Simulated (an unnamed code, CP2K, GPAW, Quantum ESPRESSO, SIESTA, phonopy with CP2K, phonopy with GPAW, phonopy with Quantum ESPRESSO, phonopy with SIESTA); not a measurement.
# KSrCl3 (Pm-3m): modes at Γ in several programs

Is this structure of KSrCl3 (Pm-3m) stable at the zone centre, and do the programs agree?

Program: the unnamed code. Level of theory: DFT PBEsol, scalar-relativistic, plane waves, PAW (first level). Results are calculated unless marked as measured.

The structure was built from a prototype and need not be the compound's stable phase.

### Step 1. Set-up

It takes space group Pm-3m (No. 221, cubic). Conventional cell: a = 5.801 Å, b = 5.801 Å, c = 5.801 Å, α = 90.00°, β = 90.00°, γ = 90.00°. Nearest to K lie 12 Cl at 4.10 Å. Nearest to Sr lie 6 Cl at 2.90 Å. Cl has 2 Sr at 2.90 Å nearest. Farther neighbours and most contacts between anions are not listed.

### Step 2. A first look

A cheap run with smearing and empty bands tells whether the crystal has a gap, which sets the smearing width and the k meshes later on.

File input.yaml:

```yaml
crystal:
  lattice:
    - [5.8006, 0.0, 0.0]
    - [0.0, 5.8006, 0.0]
    - [0.0, 0.0, 5.8006]
  atoms:
    - { symbol: K, position: [0.0, 0.0, 0.0] }
    - { symbol: Sr, position: [0.5, 0.5, 0.5] }
    - { symbol: Cl, position: [0.5, 0.5, 0.0] }
    - { symbol: Cl, position: [0.5, 0.0, 0.5] }
    - { symbol: Cl, position: [0.0, 0.5, 0.5] }
kpoints:
  mp_grid: { grid: [4, 4, 4] }
hamiltonian:
  xc: pbesol
scf:
  occupations: { method: gaussian, width: 0.1 }
output:
  forces: true
  stress: true
  eigenvalues: true
```

Started as:

```bash
$ dft run input.yaml --threads 2 --pin off --max-ram 5120MiB --backend cpu --events-out ev --progress --plain --runs-dir out
```

Numbers of over 12 decimals in the logs are rounded to 6 here.

Output:

```text
Engine: dft, aarch64-unknown-linux-gnu
Pseudopotentials: kind: paw
Pseudopotential: K, paw, valence charge 9, recommended cutoff 420 eV (normal), K.paw
Pseudopotential: Sr, paw, valence charge 10, recommended cutoff 420 eV (normal), Sr.paw
Pseudopotential: Cl, paw, valence charge 7, recommended cutoff 420 eV (normal), Cl.paw
Functional definition: PBEsol
  exchange = pbesol_x
  correlation = pbesol_c
Crystal: 5 atoms, lattice volume = 195.173 Å³
Basis set: ecut = 420 eV, 3791 PW (Γ), exchange–correlation on 80×80×80 points (8 copies of the dense FFT grid, shifted against one another)
Bands: 25, of which v1, the nominal top of the filled ones, is band 20 counted from 1 (19 counted from 0)
Symmetry: 48 space group operations
Space group: Pm-3m (ITA 221), of the structure as read, at distance tolerance 5.8e-5 Å
k-points: 10 of 64
Non-local potential: K, projectors of the file, l = 0: 3, l = 1: 2, l = 2: 2
[...]
Σ components = -8201.417420   (vs F -8201.417420, Δ=0.00e0)
--- Forces (eV/Å), atoms counted from 1 ---
  atom   1  K     -0.00000000     0.00000000     0.00000000
  atom   2  Sr     0.00000000     0.00000000    -0.00000000
  atom   3  Cl     0.00000000    -0.00000000    -0.00000000
  atom   4  Cl     0.00000000    -0.00000000     0.00000000
  atom   5  Cl     0.00000000     0.00000000     0.00000000
  max |Σ_I F_I| component: 9.33e-30 eV/Å
--- Stress (GPa, compression-positive) ---
       -1.978464       0.000000       0.000000
        0.000000      -1.978464       0.000000
        0.000000       0.000000      -1.978464
  P = ⅓ Tr σ = -1.9785 GPa (-19.785 kbar)
--- Band table (eV; the first three rows and the last of 10) ---
  k-point 0: bands = [... 16 lower, -0.2673, -0.1455, -0.1455, -0.1455, 4.3578, 6.0448, 6.0448, 6.0448]
  k-point 1: bands = [... 16 lower, -0.3556, -0.3070, -0.1790, -0.1790, 4.8648, 6.1341, 6.4640, 6.4640]
  k-point 2: bands = [... 16 lower, -0.4926, -0.3457, -0.1918, -0.1918, 5.8773, 6.0824, 6.2377, 7.0252]
  k-point 9: bands = [... 16 lower, -1.0573, 0.0898, 0.0898, 0.0898, 6.0108, 7.1607, 7.1607, 7.1607]
[key lines of the parts left out:]
SCF converged after 6 iterations
Free energy (F): -8201.417420 eV
Fermi energy:    2.225644 eV
```

Elapsed: 2.6 s, on 2 threads of Arm Neoverse V1, shared host; peak memory 0.4 GiB.

Worked out from the results:

```
pressure          : -1.978 GPa
gap on the k-mesh : 4.268 eV
volume per atom   : 39.03 Å³
```

A gap of 4.3 eV opens on this mesh, so the crystal is taken as an insulator; the start stands at -2.0 GPa.

### Step 3. Relaxing the cell and atoms

Harmonic phonons need atoms free of forces, and the cell at zero pressure is wanted, so the reference level first brings cell and atoms to rest.

input.yaml, the sections that differ from step 2:

```yaml
scf:
  occupations: { method: gaussian, width: 0.02 }
output:
  forces: true
  stress: true
  eigenvalues: true
  write_density: true
  write_potential: true
  elf: true
  volumetric_format: npy
relax:
  adjacent_minimum: "off"
  f_tol: 0.005
  max_steps: 80
  cell: { stress_tol: 0.05 }
# crystal, kpoints, hamiltonian: as in step 2
```

Output:

```text
[...]
Crystal: 5 atoms, lattice volume = 195.173 Å³
Basis set: ecut = 420 eV, 3791 PW (Γ), exchange–correlation on 80×80×80 points (8 copies of the dense FFT grid, shifted against one another)
Bands: 25, of which v1, the nominal top of the filled ones, is band 20 counted from 1 (19 counted from 0)
Symmetry: 48 space group operations
[...]
k-points: 10 of 64
[...]
SCF iter   1: F=—  HF=-8201.421919 eV  |F-HF|=—  |Δ(HF+E_count)|=         —  Δρ=2.56e-3  dr2=1.82e-2  ethr=1.77e-3  ⟨swp⟩=12.5  Hψ=1653  notcnv=0
[...]
SCF iter   6: F=-8201.417420 eV  HF=-8201.417420 eV  |F-HF|=9.78e-9  |Δ(HF+E_count)|=   1.03e-7  Δρ=1.56e-6  dr2=1.25e-8  ethr=2.50e-10  ⟨swp⟩=15.8  Hψ=2074  notcnv=0
SCF 1 converged in 6 iterations: F = -8201.417420 eV  dr2 = 1.25e-8
[...]
relax step   1: F+E_penalty+E_count = -8201.41742006 eV  Δ(F+E_penalty+E_count) = +0.000e0 eV  max|allowed force component| = 2.075e-29 eV/Å  Δτ_max = 0.0000 Å  P = -1.978 GPa  Ω = 195.173 Å³  (6 SCF iters, dr2 threshold 1.00e-7 eV, accepted)
[...]
relax step   2: F+E_penalty+E_count = -8201.51814077 eV  Δ(F+E_penalty+E_count) = -1.007e-1 eV  max|allowed force component| = 2.924e-29 eV/Å  Δτ_max = 0.0000 Å  P = -1.202 GPa  Ω = 185.163 Å³  energy of the carried Pulay correction = +6.114e-5 eV  (6 SCF iters, dr2 threshold 5.00e-7 eV, accepted)
[...]
relax step   4: F+E_penalty+E_count = -8201.56192180 eV  Δ(F+E_penalty+E_count) = -2.731e-3 eV  max|allowed force component| = 8.441e-30 eV/Å  Δτ_max = 0.0000 Å  P = -0.039 GPa  Ω = 174.452 Å³  energy of the carried Pulay correction = +1.302e-4 eV  (5 SCF iters, dr2 threshold 3.06e-7 eV, accepted)
[...]
relax step   5: F+E_penalty+E_count = -8201.56179185 eV  Δ(F+E_penalty+E_count) = +1.300e-4 eV  max|allowed force component| = 3.997e-30 eV/Å  Δτ_max = 0.0000 Å  P = -0.039 GPa  Ω = 174.452 Å³  stress off target by 3.87e-2 GPa  SCF on the basis re-selected at this cell (its energy is not comparable with the rows above)  (6 SCF iters)
basis re-selected at this cell: Δ(F+E_penalty+E_count) = +1.300e-4 eV, ΔP = +0.000 GPa vs the last step (what re-selecting the basis moved, of the pressure what is left beyond the Pulay correction that the steps carried, after the strain that the cell walked since its last selection, with what the two solves' SCF thresholds leave and, on support functions, any second-order correction that the steps lacked; it is no m [...]
SCF converged after 6 iterations
Free energy (F): -8201.561792 eV
[...]
Internal energy: -8201.561792 eV  (E = F + TS)
E sigma→0 (E₀):  -8201.561792 eV
Fermi energy:    3.004263 eV
[...]
--- Stress (GPa, compression-positive) ---
       -0.038669       0.000000      -0.000000
        0.000000      -0.038669      -0.000000
       -0.000000      -0.000000      -0.038669
  P = ⅓ Tr σ = -0.0387 GPa (-0.387 kbar)
--- Band table (eV; the first three rows and the last of 10) ---
  k-point 0: bands = [... 16 lower, 0.3361, 0.5618, 0.5618, 0.5618, 5.2329, 6.7425, 6.7425, 6.7425, ... 1 higher]
  k-point 1: bands = [... 16 lower, 0.2306, 0.2825, 0.5151, 0.5151, 5.7932, 6.8491, 7.2572, 7.2572, ... 1 higher]
  k-point 2: bands = [... 16 lower, 0.0535, 0.2307, 0.4914, 0.4914, 6.8838, 6.9755, 7.1166, 7.9763, ... 1 higher]
  k-point 9: bands = [... 16 lower, -0.5963, 0.7756, 0.7756, 0.7756, 6.8452, 8.0321, 8.0321, 8.0321, ... 1 higher]
--- Relaxed structure (4 steps of the walk, 4 accepted, 1 SCFs on fresh bases) ---
  F+E_penalty+E_count = -8201.56179185 eV   max|allowed force component| = 3.997e-30 eV/Å   (the final SCF, on the basis selected at the relaxed cell)
  cell:  # Å, volume = 174.4520 Å³
    - [5.587600, 0, 0]
    - [0, 5.587600, 0.0]
    - [0, 0.0, 5.587600]
  atoms:
    - { symbol: K, position: [0, 0, 0] }
    - { symbol: Sr, position: [0.5, 0.5, 0.5] }
    - { symbol: Cl, position: [0.5, 0.5, 0] }
    - { symbol: Cl, position: [0.5, 0, 0.5] }
    - { symbol: Cl, position: [0, 0.5, 0.5] }
```

Elapsed: 12 s, on 2 threads; peak memory 0.43 GiB.

Relaxation path:

```csv
step,energy less that of the first step (eV),largest force component (eV/Å),pressure (GPa),volume (Å³)
1,0.0000,0.0000,-1.98,195.17
2,-0.1007,0.0000,-1.20,185.16
3,-0.1418,0.0000,0.35,171.56
4,-0.1445,0.0000,-0.04,174.45
5*,-0.1444,0.0000,-0.04,174.45
```

Relaxation steps marked * repeat the geometry before them on a plane-wave basis chosen anew for their cell, so energy and pressure can jump there.

The run keeps the 48 symmetry operations that it works with, so distortions that break them were not tested.

```csv
"conventional cell, symmetrised",before,after,change
a (Å),5.801,5.588,-3.7 %
b (Å),5.801,5.588,-3.7 %
c (Å),5.801,5.588,-3.7 %
volume (Å³/atom),39.03,34.89,-10.6 %
```

Worked out from the results:

| Quantity | Value |
| --- | --- |
| pressure | -0.03867 GPa |
| gap on the k-mesh | 4.457 eV |
| volume per atom | 34.89 Å³ |

### Step 4. Relaxing the cell and atoms

The search is taken up again from its last cell.

input.yaml, the sections that differ from step 3:

```yaml
crystal:
  lattice:
    - [5.5876001664, 0.0, 0.0]
    - [0.0, 5.5876001664, 0.0]
    - [0.0, 0.0, 5.5876001664]
  atoms:
    - { symbol: K, position: [0.0, 0.0, 0.0] }
    - { symbol: Sr, position: [0.5, 0.5, 0.5] }
    - { symbol: Cl, position: [0.5, 0.5, 0.0] }
    - { symbol: Cl, position: [0.5, 0.0, 0.5] }
    - { symbol: Cl, position: [0.0, 0.5, 0.5] }
output:
  forces: true
  stress: true
  eigenvalues: true
# kpoints, hamiltonian, scf, relax: as in step 3
```

Output:

```text
[...]
Crystal: 5 atoms, lattice volume = 174.452 Å³
Basis set: ecut = 420 eV, 3407 PW (Γ), exchange–correlation on 80×80×80 points (8 copies of the dense FFT grid, shifted against one another)
Bands: 25, of which v1, the nominal top of the filled ones, is band 20 counted from 1 (19 counted from 0)
Symmetry: 48 space group operations
[...]
k-points: 10 of 64
[...]
SCF iter   1: F=—  HF=-8201.566605 eV  |F-HF|=—  |Δ(HF+E_count)|=         —  Δρ=2.88e-3  dr2=2.06e-2  ethr=1.77e-3  ⟨swp⟩=12.3  Hψ=1599  notcnv=0
[...]
SCF iter   6: F=-8201.561792 eV  HF=-8201.561792 eV  |F-HF|=3.17e-9  |Δ(HF+E_count)|=   8.84e-8  Δρ=1.13e-6  dr2=1.87e-9  ethr=1.17e-10  ⟨swp⟩=9.7  Hψ=1407  notcnv=0
SCF 1 converged in 6 iterations: F = -8201.561792 eV  dr2 = 1.87e-9
[...]
relax step   1: F+E_penalty+E_count = -8201.56179185 eV  Δ(F+E_penalty+E_count) = +0.000e0 eV  max|allowed force component| = 1.157e-29 eV/Å  Δτ_max = 0.0000 Å  P = -0.039 GPa  Ω = 174.452 Å³  (6 SCF iters, dr2 threshold 1.00e-7 eV, accepted)
[...]
eigensolver tolerance schedule: the retry pair's looser diagonalisation over-reported the residual by 8273.66 of it (diagonalisation noise at 0.26 of the residual, at the tolerance the schedule requests for it); recorded, not acted on — ethr = c·dr2/N_el stays at c = 1.0e-1
[...]
SCF 2 converged in 4 iterations: F = -8201.561792 eV  dr2 = 1.61e-11
relax step   2: F+E_penalty+E_count = -8201.56179185 eV  Δ(F+E_penalty+E_count) = -5.475e-10 eV  max|allowed force component| = 2.392e-29 eV/Å  Δτ_max = 0.0000 Å  P = -0.039 GPa  Ω = 174.452 Å³  stress off target by 3.87e-2 GPa  SCF on the basis re-selected at this cell (its energy is not comparable with the rows above)  (4 SCF iters)
basis re-selected at this cell: Δ(F+E_penalty+E_count) = -5.475e-10 eV, ΔP = -0.000 GPa vs the last step (what re-selecting the basis moved, of the pressure what is left beyond the Pulay correction that the steps carried, after the strain that the cell walked since its last selection, with what the two solves' SCF thresholds leave and, on support functions, any second-order correction that the steps lacked; it is no  [...]
SCF converged after 4 iterations
Free energy (F): -8201.561792 eV
[...]
Internal energy: -8201.561792 eV  (E = F + TS)
E sigma→0 (E₀):  -8201.561792 eV
Fermi energy:    3.004265 eV
[...]
--- Stress (GPa, compression-positive) ---
       -0.038669       0.000000       0.000000
        0.000000      -0.038669       0.000000
        0.000000      -0.000000      -0.038669
  P = ⅓ Tr σ = -0.0387 GPa (-0.387 kbar)
--- Band table (eV; the first three rows and the last of 10) ---
  k-point 0: bands = [... 16 lower, 0.3361, 0.5618, 0.5618, 0.5618, 5.2329, 6.7425, 6.7425, 6.7425, ... 1 higher]
  k-point 1: bands = [... 16 lower, 0.2306, 0.2825, 0.5151, 0.5151, 5.7932, 6.8491, 7.2572, 7.2572, ... 1 higher]
  k-point 2: bands = [... 16 lower, 0.0535, 0.2307, 0.4914, 0.4914, 6.8838, 6.9755, 7.1166, 7.9763, ... 1 higher]
  k-point 9: bands = [... 16 lower, -0.5963, 0.7756, 0.7756, 0.7756, 6.8452, 8.0321, 8.0321, 8.0321, ... 1 higher]
--- Relaxed structure (1 steps of the walk, 1 accepted, 1 SCFs on fresh bases) ---
[...]
cell:  # Å, volume = 174.4520 Å³
    - [5.5876001664, 0.0, 0.0]
    - [0.0, 5.5876001664, 0.0]
    - [0.0, 0.0, 5.5876001664]
  atoms:
    - { symbol: K, position: [0.0, 0.0, 0.0] }
    - { symbol: Sr, position: [0.5, 0.5, 0.5] }
    - { symbol: Cl, position: [0.5, 0.5, 0.0] }
    - { symbol: Cl, position: [0.5, 0.0, 0.5] }
    - { symbol: Cl, position: [0.0, 0.5, 0.5] }
```

Wall time 4 s (2 threads); peak memory 0.41 GiB; 7.5 s of CPU time.

Little changed from the start: no atom moved by 0.005 Å and no cell edge by 0.1 %.

### Step 5. Tight relaxation

Linear response wants forces and stress near zero, so the relaxation is tightened. Mesh or smearing change with it, which can move the cell a little.

input.yaml: that of step 4 with these lines changed.

```diff
@@ -16,3 +16,3 @@
 scf:
-  occupations: { method: gaussian, width: 0.02 }
+  occupations: { method: fixed }
 output:
@@ -23,4 +23,4 @@
   adjacent_minimum: "off"
-  f_tol: 0.005
-  max_steps: 80
-  cell: { stress_tol: 0.05 }
+  f_tol: 0.001
+  max_steps: 60
+  cell: { stress_tol: 0.01 }
```

Output:

```text
[...]
Crystal: 5 atoms, lattice volume = 174.452 Å³
Basis set: ecut = 420 eV, 3407 PW (Γ), exchange–correlation on 80×80×80 points (8 copies of the dense FFT grid, shifted against one another)
Bands: 25, of which v1, the nominal top of the filled ones, is band 20 counted from 1 (19 counted from 0)
Symmetry: 48 space group operations
[...]
k-points: 10 of 64
[...]
SCF iter   1: F=—  HF=-8201.567111 eV  |F-HF|=—  |Δ(HF+E_count)|=         —  Δρ=2.88e-3  dr2=2.09e-2  ethr=1.77e-3  ⟨swp⟩=5.9  Hψ=1224  notcnv=0  defer=20
[...]
SCF iter   6: F=-8201.561792 eV  HF=-8201.561792 eV  |F-HF|=6.58e-9  |Δ(HF+E_count)|=   9.88e-8  Δρ=1.44e-6  dr2=2.87e-9  ethr=1.48e-10  ⟨swp⟩=12.7  Hψ=1743  notcnv=0
SCF 1 converged in 6 iterations: F = -8201.561792 eV  dr2 = 2.87e-9
[...]
relax step   1: F+E_penalty+E_count = -8201.56179185 eV  Δ(F+E_penalty+E_count) = +0.000e0 eV  max|allowed force component| = 1.131e-29 eV/Å  Δτ_max = 0.0000 Å  P = -0.039 GPa  Ω = 174.452 Å³  (6 SCF iters, dr2 threshold 1.00e-7 eV, accepted)
[...]
relax step   2: F+E_penalty+E_count = -8201.56182290 eV  Δ(F+E_penalty+E_count) = -3.105e-5 eV  max|allowed force component| = 1.906e-30 eV/Å  Δτ_max = 0.0000 Å  P = -0.017 GPa  Ω = 174.281 Å³  energy of the carried Pulay correction = +1.493e-6 eV  (5 SCF iters, dr2 threshold 3.74e-9 eV, accepted)
[...]
relax step   4: F+E_penalty+E_count = -8201.56182657 eV  Δ(F+E_penalty+E_count) = +4.092e-6 eV  max|allowed force component| = 6.206e-30 eV/Å  Δτ_max = 0.0000 Å  P = +0.000 GPa  Ω = 174.152 Å³  stress off target by 4.92e-5 GPa  SCF on the basis re-selected at this cell (its energy is not comparable with the rows above)  (5 SCF iters)
[...]
SCF converged after 5 iterations
Free energy (F): -8201.561827 eV
[...]
Internal energy: -8201.561827 eV  (E = F + TS)
E sigma→0 (E₀):  -8201.561827 eV
Fermi energy:    0.786884 eV
[...]
--- Stress (GPa, compression-positive) ---
        0.000049       0.000000       0.000000
        0.000000       0.000049       0.000000
        0.000000       0.000000       0.000049
  P = ⅓ Tr σ = 0.0000 GPa (0.000 kbar)
--- Band table (eV; the first three rows and the last of 10) ---
  k-point 0: bands = [... 16 lower, 0.3460, 0.5737, 0.5737, 0.5737, 5.2471, 6.7535, 6.7535, 6.7535, ... 1 higher]
  k-point 1: bands = [... 16 lower, 0.2402, 0.2922, 0.5269, 0.5269, 5.8082, 6.8604, 7.2698, 7.2698, ... 1 higher]
  k-point 2: bands = [... 16 lower, 0.0625, 0.2402, 0.5030, 0.5030, 6.9002, 6.9871, 7.1330, 7.9915, ... 1 higher]
  k-point 9: bands = [... 16 lower, -0.5876, 0.7869, 0.7869, 0.7869, 6.8585, 8.0460, 8.0460, 8.0460, ... 1 higher]
--- Relaxed structure (3 steps of the walk, 3 accepted, 1 SCFs on fresh bases) ---
[...]
cell:  # Å, volume = 174.1521 Å³
    - [5.584397, 0, 0]
    - [0, 5.584397, 0.0]
    - [0, 0.0, 5.584397]
  atoms:
    - { symbol: K, position: [0, 0, 0] }
    - { symbol: Sr, position: [0.5, 0.5, 0.5] }
    - { symbol: Cl, position: [0.5, 0.5, 0] }
    - { symbol: Cl, position: [0.5, 0, 0.5] }
    - { symbol: Cl, position: [0, 0.5, 0.5] }
```

Elapsed: 6.6 s, on 2 threads; peak memory 0.41 GiB.

Little changed from the start: no atom moved by 0.005 Å and no cell edge by 0.1 %.

Numbers from this step:

```yaml
pressure: 4.92e-5 GPa
gap_on_the_k_mesh: 4.460 eV
volume_per_atom: 34.83 Å³
```

The pressure is down to 4.9e-5 GPa, small enough for phonons.

(Part 1 of 4 ends here.)

[Host names and launcher messages were left out of these logs when they were recorded.]

[Logs are printed without paths, hosts, clocks, repeated set-up lines and the standing remarks that a program may print on its own settings, such as how far it seeks lower states.]

[Hosts, paths, dates, database ids (printed as entryN), source tags and the programs' standing remarks are cut or masked in the printed files.]

[This study's Quantum ESPRESSO runs used version 7.5.]
